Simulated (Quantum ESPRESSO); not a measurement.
# 1T-SnS2, 2 layers, AA stacking: a series in biaxial strain, part 5 of 7

What law, if any, do the results for 1T-SnS2, 2 layers, AA stacking follow against biaxial strain?

Quantum ESPRESSO 7.5; plane-wave DFT, PBE, GBRV ultrasoft pseudopotentials.

So far. Step 3 (Relaxing the ions, -4 %): The relaxation lowers the energy by 11 meV an atom. Step 6 (Bands along a path, -4 %): Along this path the valence top lies near Γ and the conduction bottom at M.

## Step 7: Relaxation with pw.x, -3 %

Level of this step: plane-wave DFT, PBE-D3(BJ), GBRV ultrasoft pseudopotentials (Quantum ESPRESSO 7.5).

m1.relax.in

```
&control
  prefix = 'm1.relax'
  outdir = './out'
  pseudo_dir = './pseudo'
  nstep = 40
  forc_conv_thr = 0.0003
  calculation = 'relax'
  tstress = .true.
/
&system
  ibrav = 0
  nat = 6
  ntyp = 2
  ecutwfc = 50
  ecutrho = 250
  vdw_corr = 'grimme-d3'
  dftd3_version = 4
  occupations = 'smearing'
  smearing = 'fd'
  degauss = 0.002
/
&electrons
  conv_thr = 1e-09
  mixing_beta = 0.4
  electron_maxstep = 120
  mixing_mode = 'plain'
/
&ions
/
ATOMIC_SPECIES
  S   32.0600  s_pbe_v1.4.uspp.F.UPF
  Sn  118.7100  sn_pbe_v1.4.uspp.F.UPF
CELL_PARAMETERS angstrom
  3.53871078553000 0.00000000000000 0.00000000000000
  -1.76935539228000 3.06461343615000 0.00000000000000
  0.00000000000000 0.00000000000000 21.83033368500000
ATOMIC_POSITIONS crystal
  S   0.666666666700 0.333333333300 0.296973409800
  Sn  0.000000000000 0.000000000000 0.365203744000
  S   0.333333333300 0.666666666700 0.433327307300
  S   0.666666666700 0.333333333300 0.566672692700
  Sn  0.000000000000 0.000000000000 0.634796256000
  S   0.333333333300 0.666666666700 0.703026590200
K_POINTS automatic
  12 12 1 0 0 0
```

Started as:

```console
$ OMP_NUM_THREADS=1 mpirun -n 4 pw.x -nk 4 -in m1.relax.in > m1.relax.out
```

What it wrote:

```text
[banner, memory and clock lines left out]
Program PWSCF v.7.5 starts
[...]
Message from routine setup:
[...]
number of electrons       =        52.00
     number of Kohn-Sham states=           31
     kinetic-energy cutoff     =      50.0000  Ry
     charge density cutoff     =     250.0000  Ry
[...]
number of k points=    19  Fermi-Dirac smearing, width (Ry)=  0.0020
[...]
Dense  grid:   106635 G-vectors     FFT dimensions: (  36,  36, 216)
[...]
negative rho (up, down):  1.131E-04 0.000E+00
     Starting wfcs are   34 randomized atomic wfcs
[...]
negative rho (up, down):  3.268E-05 0.000E+00
[...]
estimated scf accuracy    <       1.03144075 Ry
[...]
negative rho (up, down):  7.588E-05 0.000E+00
[...]
estimated scf accuracy    <       0.14980463 Ry
[...]
negative rho (up, down):  1.276E-04 0.000E+00
[...]
estimated scf accuracy    <       0.01617277 Ry
[...]
negative rho (up, down):  1.466E-04 0.000E+00
[...]
estimated scf accuracy    <       0.00903305 Ry
[...]
negative rho (up, down):  1.824E-04 0.000E+00
[...]
estimated scf accuracy    <       0.00499912 Ry
[...]
negative rho (up, down):  1.923E-04 0.000E+00
[...]
estimated scf accuracy    <       0.00126689 Ry
[...]
negative rho (up, down):  1.974E-04 0.000E+00
[...]
estimated scf accuracy    <       0.00002019 Ry
[...]
negative rho (up, down):  1.987E-04 0.000E+00
[...]
estimated scf accuracy    <       0.00005297 Ry
[...]
negative rho (up, down):  1.995E-04 0.000E+00
[...]
estimated scf accuracy    <       0.00000664 Ry
[...]
negative rho (up, down):  2.000E-04 0.000E+00
[...]
estimated scf accuracy    <       0.00000074 Ry
[...]
negative rho (up, down):  2.003E-04 0.000E+00
[...]
estimated scf accuracy    <       0.00000032 Ry
[...]
negative rho (up, down):  2.004E-04 0.000E+00
[...]
estimated scf accuracy    <       0.00000001 Ry
[...]
negative rho (up, down):  2.005E-04 0.000E+00
[...]
estimated scf accuracy    <          1.3E-09 Ry
[...]
negative rho (up, down):  2.007E-04 0.000E+00
[...]
the Fermi energy is     1.7150 ev
!    total energy              =    -415.14644490 Ry
     estimated scf accuracy    <          8.7E-11 Ry
     smearing contrib. (-TS)   =      -0.00000000 Ry
     internal energy E=F+TS    =    -415.14644490 Ry
[...]
one-electron contribution =   -1674.68907181 Ry
     hartree contribution      =     856.83025675 Ry
     xc contribution           =    -120.17459476 Ry
     ewald contribution        =     523.01397146 Ry
[...]
convergence has been achieved in  14 iterations
     negative rho (up, down):  2.007E-04 0.000E+00
[...]
Total force =     0.035766     Total SCF correction =     0.000038
[...]
negative rho (up, down):  2.007E-04 0.000E+00
[...]
negative rho (up, down):  1.994E-04 0.000E+00
[...]
negative rho (up, down):  1.997E-04 0.000E+00
[...]
estimated scf accuracy    <       0.00003617 Ry
[...]
negative rho (up, down):  2.000E-04 0.000E+00
[...]
estimated scf accuracy    <       0.00001098 Ry
[...]
negative rho (up, down):  2.002E-04 0.000E+00
[...]
estimated scf accuracy    <       0.00001506 Ry
[...]
negative rho (up, down):  2.004E-04 0.000E+00
[...]
estimated scf accuracy    <       0.00000066 Ry
[...]
negative rho (up, down):  2.004E-04 0.000E+00
[...]
estimated scf accuracy    <       0.00000015 Ry
[...]
negative rho (up, down):  2.005E-04 0.000E+00
[...]
estimated scf accuracy    <       0.00000003 Ry
[...]
negative rho (up, down):  2.005E-04 0.000E+00
[...]
estimated scf accuracy    <          5.3E-09 Ry
[...]
negative rho (up, down):  2.005E-04 0.000E+00
[...]
the Fermi energy is     1.8919 ev
!    total energy              =    -415.14755209 Ry
     estimated scf accuracy    <          5.7E-11 Ry
     smearing contrib. (-TS)   =      -0.00000000 Ry
     internal energy E=F+TS    =    -415.14755209 Ry
[...]
one-electron contribution =   -1671.49411677 Ry
     hartree contribution      =     855.24261681 Ry
     xc contribution           =    -120.15321164 Ry
     ewald contribution        =     521.38405617 Ry
[...]
convergence has been achieved in   8 iterations
     negative rho (up, down):  2.005E-04 0.000E+00
[...]
Total force =     0.026175     Total SCF correction =     0.000024
[...]
negative rho (up, down):  2.005E-04 0.000E+00
[...]
negative rho (up, down):  1.992E-04 0.000E+00
[...]
negative rho (up, down):  1.995E-04 0.000E+00
[...]
estimated scf accuracy    <       0.00004539 Ry
[...]
negative rho (up, down):  1.998E-04 0.000E+00
[...]
estimated scf accuracy    <       0.00002478 Ry
[...]
negative rho (up, down):  2.000E-04 0.000E+00
[...]
estimated scf accuracy    <       0.00001855 Ry
[...]
negative rho (up, down):  2.002E-04 0.000E+00
[...]
estimated scf accuracy    <       0.00000075 Ry
[...]
negative rho (up, down):  2.003E-04 0.000E+00
[...]
estimated scf accuracy    <       0.00000018 Ry
[...]
negative rho (up, down):  2.003E-04 0.000E+00
[...]
estimated scf accuracy    <       0.00000006 Ry
[...]
negative rho (up, down):  2.003E-04 0.000E+00
[...]
estimated scf accuracy    <       0.00000001 Ry
[...]
negative rho (up, down):  2.003E-04 0.000E+00
[...]
estimated scf accuracy    <          1.6E-10 Ry
[...]
negative rho (up, down):  2.003E-04 0.000E+00
[...]
estimated scf accuracy    <          1.6E-10 Ry
[...]
negative rho (up, down):  2.004E-04 0.000E+00
[...]
the Fermi energy is     1.8464 ev
!    total energy              =    -415.14837056 Ry
     estimated scf accuracy    <          9.2E-11 Ry
     smearing contrib. (-TS)   =      -0.00000000 Ry
     internal energy E=F+TS    =    -415.14837056 Ry
[...]
one-electron contribution =   -1667.90291189 Ry
     hartree contribution      =     853.45765282 Ry
     xc contribution           =    -120.13013557 Ry
     ewald contribution        =     519.55379699 Ry
[...]
convergence has been achieved in  10 iterations
     negative rho (up, down):  2.004E-04 0.000E+00
[...]
Total force =     0.015927     Total SCF correction =     0.000034
[...]
negative rho (up, down):  2.004E-04 0.000E+00
[...]
negative rho (up, down):  1.986E-04 0.000E+00
[...]
negative rho (up, down):  1.989E-04 0.000E+00
[...]
estimated scf accuracy    <       0.00010133 Ry
[...]
estimated scf accuracy    <       0.00000019 Ry
[...]
negative rho (up, down):  2.004E-04 0.000E+00
[...]
estimated scf accuracy    <          8.4E-09 Ry
[...]
negative rho (up, down):  2.004E-04 0.000E+00
[...]
estimated scf accuracy    <          3.1E-09 Ry
[...]
negative rho (up, down):  2.004E-04 0.000E+00
[...]
estimated scf accuracy    <          5.4E-10 Ry
[...]
negative rho (up, down):  2.004E-04 0.000E+00
[...]
the Fermi energy is     1.7740 ev
!    total energy              =    -415.14886471 Ry
     estimated scf accuracy    <          7.7E-12 Ry
     smearing contrib. (-TS)   =      -0.00000000 Ry
     internal energy E=F+TS    =    -415.14886471 Ry
[...]
one-electron contribution =   -1661.63373987 Ry
     hartree contribution      =     850.33992771 Ry
     xc contribution           =    -120.09375251 Ry
     ewald contribution        =     516.36525665 Ry
[...]
convergence has been achieved in   8 iterations
     negative rho (up, down):  2.004E-04 0.000E+00
[...]
Total force =     0.001670     Total SCF correction =     0.000006
[...]
negative rho (up, down):  2.004E-04 0.000E+00
[...]
negative rho (up, down):  2.004E-04 0.000E+00
[...]
negative rho (up, down):  2.006E-04 0.000E+00
[...]
estimated scf accuracy    <       0.00001342 Ry
[...]
negative rho (up, down):  2.007E-04 0.000E+00
[...]
estimated scf accuracy    <       0.00007108 Ry
[...]
negative rho (up, down):  2.007E-04 0.000E+00
[...]
estimated scf accuracy    <       0.00000028 Ry
[...]
negative rho (up, down):  2.008E-04 0.000E+00
[...]
estimated scf accuracy    <       0.00000043 Ry
[...]
negative rho (up, down):  2.008E-04 0.000E+00
[...]
estimated scf accuracy    <       0.00000005 Ry
[...]
negative rho (up, down):  2.009E-04 0.000E+00
[...]
estimated scf accuracy    <          4.8E-09 Ry
[...]
negative rho (up, down):  2.009E-04 0.000E+00
[...]
estimated scf accuracy    <          7.6E-10 Ry
[...]
negative rho (up, down):  2.009E-04 0.000E+00
[...]
estimated scf accuracy    <          1.1E-09 Ry
[...]
negative rho (up, down):  2.009E-04 0.000E+00
[...]
estimated scf accuracy    <          3.8E-11 Ry
[...]
negative rho (up, down):  2.009E-04 0.000E+00
[...]
estimated scf accuracy    <          2.0E-11 Ry
[...]
negative rho (up, down):  2.009E-04 0.000E+00
[...]
the Fermi energy is     1.7707 ev
!    total energy              =    -415.14886963 Ry
     estimated scf accuracy    <          5.5E-13 Ry
     smearing contrib. (-TS)   =      -0.00000000 Ry
     internal energy E=F+TS    =    -415.14886963 Ry
[...]
one-electron contribution =   -1660.83821971 Ry
     hartree contribution      =     849.94288839 Ry
     xc contribution           =    -120.09223835 Ry
     ewald contribution        =     515.96523035 Ry
[...]
convergence has been achieved in  11 iterations
     negative rho (up, down):  2.009E-04 0.000E+00
[...]
Total force =     0.001804     Total SCF correction =     0.000003
[...]
negative rho (up, down):  2.009E-04 0.000E+00
[...]
negative rho (up, down):  2.009E-04 0.000E+00
[...]
negative rho (up, down):  2.011E-04 0.000E+00
[...]
estimated scf accuracy    <       0.00002578 Ry
[...]
negative rho (up, down):  2.012E-04 0.000E+00
[...]
estimated scf accuracy    <       0.00013623 Ry
[...]
negative rho (up, down):  2.013E-04 0.000E+00
[...]
estimated scf accuracy    <       0.00000044 Ry
[...]
negative rho (up, down):  2.014E-04 0.000E+00
[...]
estimated scf accuracy    <       0.00000078 Ry
[...]
negative rho (up, down):  2.014E-04 0.000E+00
[...]
estimated scf accuracy    <       0.00000013 Ry
[...]
negative rho (up, down):  2.014E-04 0.000E+00
[...]
estimated scf accuracy    <       0.00000003 Ry
[...]
negative rho (up, down):  2.015E-04 0.000E+00
[...]
estimated scf accuracy    <          8.0E-09 Ry
[...]
negative rho (up, down):  2.015E-04 0.000E+00
[...]
estimated scf accuracy    <          3.8E-09 Ry
[...]
negative rho (up, down):  2.015E-04 0.000E+00
[...]
estimated scf accuracy    <          2.0E-09 Ry
[...]
negative rho (up, down):  2.015E-04 0.000E+00
[...]
estimated scf accuracy    <          2.6E-10 Ry
[...]
negative rho (up, down):  2.015E-04 0.000E+00
[...]
estimated scf accuracy    <          4.2E-11 Ry
[...]
negative rho (up, down):  2.015E-04 0.000E+00
[...]
estimated scf accuracy    <          1.1E-11 Ry
[...]
negative rho (up, down):  2.015E-04 0.000E+00
[...]
estimated scf accuracy    <       0.00001660 Ry
[...]
negative rho (up, down):  2.060E-04 0.000E+00
[...]
estimated scf accuracy    <       0.00000329 Ry
[...]
negative rho (up, down):  2.062E-04 0.000E+00
[...]
estimated scf accuracy    <       0.00000068 Ry
[...]
negative rho (up, down):  2.062E-04 0.000E+00
[...]
estimated scf accuracy    <       0.00000002 Ry
[...]
negative rho (up, down):  2.062E-04 0.000E+00
[...]
estimated scf accuracy    <       0.00000006 Ry
[...]
negative rho (up, down):  2.063E-04 0.000E+00
[...]
estimated scf accuracy    <       0.00000005 Ry
[...]
negative rho (up, down):  2.063E-04 0.000E+00
[...]
estimated scf accuracy    <          1.2E-09 Ry
[...]
negative rho (up, down):  2.063E-04 0.000E+00
[...]
estimated scf accuracy    <          1.4E-09 Ry
[...]
negative rho (up, down):  2.063E-04 0.000E+00
[...]
estimated scf accuracy    <          3.3E-10 Ry
[...]
negative rho (up, down):  2.063E-04 0.000E+00
[...]
the Fermi energy is     1.7548 ev
!    total energy              =    -415.14893077 Ry
     estimated scf accuracy    <          2.8E-12 Ry
     smearing contrib. (-TS)   =      -0.00000000 Ry
     internal energy E=F+TS    =    -415.14893077 Ry
[...]
one-electron contribution =   -1652.15906722 Ry
     hartree contribution      =     845.60583634 Ry
     xc contribution           =    -120.08634078 Ry
     ewald contribution        =     511.61688729 Ry
[...]
convergence has been achieved in  13 iterations
     negative rho (up, down):  2.063E-04 0.000E+00
[...]
Total force =     0.002852     Total SCF correction =     0.000005
[...]
negative rho (up, down):  2.063E-04 0.000E+00
[...]
negative rho (up, down):  2.057E-04 0.000E+00
[...]
negative rho (up, down):  2.067E-04 0.000E+00
[...]
estimated scf accuracy    <       0.00112542 Ry
[...]
negative rho (up, down):  2.077E-04 0.000E+00
[...]
estimated scf accuracy    <       0.00601762 Ry
[...]
negative rho (up, down):  2.084E-04 0.000E+00
[...]
estimated scf accuracy    <       0.00001543 Ry
[...]
negative rho (up, down):  2.089E-04 0.000E+00
[...]
estimated scf accuracy    <       0.00003326 Ry
[...]
negative rho (up, down):  2.092E-04 0.000E+00
[...]
estimated scf accuracy    <       0.00000718 Ry
[...]
negative rho (up, down):  2.094E-04 0.000E+00
[...]
estimated scf accuracy    <       0.00000159 Ry
[...]
negative rho (up, down):  2.095E-04 0.000E+00
[...]
estimated scf accuracy    <       0.00000006 Ry
[...]
negative rho (up, down):  2.095E-04 0.000E+00
[...]
estimated scf accuracy    <       0.00000022 Ry
[...]
negative rho (up, down):  2.095E-04 0.000E+00
[...]
estimated scf accuracy    <       0.00000014 Ry
[...]
negative rho (up, down):  2.095E-04 0.000E+00
[...]
estimated scf accuracy    <       0.00000003 Ry
[...]
negative rho (up, down):  2.095E-04 0.000E+00
[...]
estimated scf accuracy    <          1.2E-09 Ry
[...]
negative rho (up, down):  2.095E-04 0.000E+00
[...]
estimated scf accuracy    <          1.4E-09 Ry
[...]
negative rho (up, down):  2.095E-04 0.000E+00
[...]
estimated scf accuracy    <          1.8E-10 Ry
[...]
negative rho (up, down):  2.095E-04 0.000E+00
[...]
```

It took 13 min on 4 MPI ranks of Arm Neoverse V1, shared host; peak memory 0.94 GiB.

Relaxation path:

| step | energy less that of the first step (eV) | largest force (eV/Å) |
| --- | --- | --- |
| 1 | 0.0000 | 0.4705 |
| 2 | -0.0151 | 0.3481 |
| 3 | -0.0262 | 0.2180 |
| 4 | -0.0328 | 0.0310 |
| 5 | -0.0329 | 0.0187 |
| 6 | -0.0330 | 0.0265 |
| 7 | -0.0331 | 0.0320 |
| 8 | -0.0332 | 0.0373 |
| 9 | -0.0335 | 0.0426 |
| 10 | -0.0338 | 0.0476 |
| 11 | -0.0343 | 0.0512 |
| 12 | -0.0350 | 0.0523 |
| 13 | -0.0357 | 0.0469 |
| 14 | -0.0361 | 0.0307 |
| 15 | -0.0362 | 0.0190 |
| 16 | -0.0363 | 0.0024 |

The atoms that moved most (Å):

| atom | dx | dy | dz | length |
| --- | --- | --- | --- | --- |
| S6 | 0.000 | 0.000 | 0.109 | 0.109 |
| S1 | 0.000 | 0.000 | -0.109 | 0.109 |
| Sn5 | 0.000 | 0.000 | 0.071 | 0.071 |
| Sn2 | 0.000 | 0.000 | -0.071 | 0.071 |
| S3 | 0.000 | 0.000 | -0.033 | 0.033 |
| S4 | 0.000 | 0.000 | 0.033 | 0.033 |

The relaxed structure:

```cif
data_structure
_symmetry_space_group_name_H-M 'P 1'
_symmetry_Int_Tables_number 1
_cell_length_a 3.5387
_cell_length_b 3.5387
_cell_length_c 21.8303
_cell_angle_alpha 90.000
_cell_angle_beta 90.000
_cell_angle_gamma 120.000
_cell_volume 236.75
loop_
_atom_site_label
_atom_site_type_symbol
_atom_site_fract_x
_atom_site_fract_y
_atom_site_fract_z
_atom_site_occupancy
S1 S 0.66667 0.33333 0.29199 1
Sn2 Sn 0.00000 0.00000 0.36194 1
S3 S 0.33333 0.66667 0.43182 1
S4 S 0.66667 0.33333 0.56818 1
Sn5 Sn 0.00000 0.00000 0.63806 1
S6 S 0.33333 0.66667 0.70801 1
```

The relaxation lowers the energy by 6 meV an atom.

Read from the output:

* free energy: -5648.3914 eV
* Fermi energy: 1.724 eV

## Step 8: Self-consistent run, -3 %

Level of this step: plane-wave DFT, PBE, GBRV ultrasoft pseudopotentials (Quantum ESPRESSO 7.5).

m1.scf.in

```
&control
  prefix = 'm1.scf'
  outdir = './out'
  pseudo_dir = './pseudo'
  calculation = 'scf'
  tprnfor = .true.
/
&system
  ibrav = 0
  nat = 6
  ntyp = 2
  ecutwfc = 40
  ecutrho = 200
  occupations = 'smearing'
  smearing = 'fd'
  degauss = 0.002
  nbnd = 30
/
&electrons
  conv_thr = 1e-09
  mixing_beta = 0.4
  electron_maxstep = 120
  mixing_mode = 'plain'
/
ATOMIC_SPECIES
  S   32.0600  s_pbe_v1.4.uspp.F.UPF
  Sn  118.7100  sn_pbe_v1.4.uspp.F.UPF
CELL_PARAMETERS angstrom
  3.53871078553000 0.00000000000000 0.00000000000000
  -1.76935539228000 3.06461343615000 0.00000000000000
  0.00000000000000 0.00000000000000 21.83033368500000
ATOMIC_POSITIONS crystal
  S   0.666666666700 0.333333333300 0.291988053100
  Sn  0.000000000000 0.000000000000 0.361941540500
  S   0.333333333300 0.666666666700 0.431816096100
  S   0.666666666700 0.333333333300 0.568183903900
  Sn  0.000000000000 0.000000000000 0.638058459500
  S   0.333333333300 0.666666666700 0.708011946900
K_POINTS automatic
  12 12 1 0 0 0
```

Started as:

```console
$ OMP_NUM_THREADS=1 mpirun -n 4 pw.x -nk 4 -in m1.scf.in > m1.scf.out
```

What it wrote:

```text
[banner, memory and clock lines left out]
Program PWSCF v.7.5 starts
[...]
Message from routine setup:
[...]
number of electrons       =        52.00
     number of Kohn-Sham states=           30
     kinetic-energy cutoff     =      40.0000  Ry
     charge density cutoff     =     200.0000  Ry
[...]
number of k points=    19  Fermi-Dirac smearing, width (Ry)=  0.0020
[...]
Dense  grid:    76121 G-vectors     FFT dimensions: (  32,  32, 192)
[...]
negative rho (up, down):  1.247E-04 0.000E+00
     Starting wfcs are   34 randomized atomic wfcs
[...]
negative rho (up, down):  1.610E-06 0.000E+00
[...]
estimated scf accuracy    <       1.02690958 Ry
[...]
negative rho (up, down):  1.217E-07 0.000E+00
[...]
estimated scf accuracy    <       0.16582444 Ry
[...]
negative rho (up, down):  9.645E-08 0.000E+00
[...]
estimated scf accuracy    <       0.01704495 Ry
[...]
negative rho (up, down):  1.189E-06 0.000E+00
[...]
estimated scf accuracy    <       0.00649428 Ry
[...]
negative rho (up, down):  1.510E-05 0.000E+00
[...]
estimated scf accuracy    <       0.00792795 Ry
[...]
negative rho (up, down):  2.283E-05 0.000E+00
[...]
estimated scf accuracy    <       0.00131105 Ry
[...]
negative rho (up, down):  2.693E-05 0.000E+00
[...]
estimated scf accuracy    <       0.00003667 Ry
[...]
negative rho (up, down):  2.834E-05 0.000E+00
[...]
estimated scf accuracy    <       0.00004782 Ry
[...]
negative rho (up, down):  2.941E-05 0.000E+00
[...]
estimated scf accuracy    <       0.00001061 Ry
[...]
negative rho (up, down):  2.997E-05 0.000E+00
[...]
estimated scf accuracy    <       0.00000196 Ry
[...]
negative rho (up, down):  3.038E-05 0.000E+00
[...]
estimated scf accuracy    <       0.00000017 Ry
[...]
negative rho (up, down):  3.060E-05 0.000E+00
[...]
estimated scf accuracy    <       0.00000030 Ry
[...]
negative rho (up, down):  3.074E-05 0.000E+00
[...]
estimated scf accuracy    <       0.00000001 Ry
[...]
negative rho (up, down):  3.094E-05 0.000E+00
[...]
the Fermi energy is     1.8038 ev
!    total energy              =    -415.01144631 Ry
     estimated scf accuracy    <          5.7E-11 Ry
     smearing contrib. (-TS)   =      -0.00000000 Ry
     internal energy E=F+TS    =    -415.01144631 Ry
[...]
one-electron contribution =   -1608.98973360 Ry
     hartree contribution      =     824.03185993 Ry
     xc contribution           =    -120.08548146 Ry
     ewald contribution        =     490.03190881 Ry
     convergence has been achieved in  14 iterations
     negative rho (up, down):  3.094E-05 0.000E+00
[...]
Total force =     0.005719     Total SCF correction =     0.000009
[...]
```

Elapsed: 43 s, on 4 MPI ranks; peak memory 0.61 GiB; 2.8 min of CPU time.

This step gave:

```
free energy                          : -5646.5184 eV
Fermi energy                         : 1.804 eV
valence top, on the run's zero       : 1.036 eV
conduction bottom, on the run's zero : 2.382 eV
gap by band count                    : 1.346 eV
```

[end of part 5 of 7]

[Logs are printed without paths, hosts, clocks, repeated set-up lines and the standing remarks that a program may print on its own settings, such as how far it seeks lower states.]

[Hosts, paths, dates, database ids (printed as entryN), source tags and the programs' standing remarks are cut or masked in the printed files.]

[Maps of the electrostatic potential energy from the unnamed code leave out the sawtooth potential of an applied field or a dipole correction, so their vacuum need not be flat; planar profiles and work functions include it.]
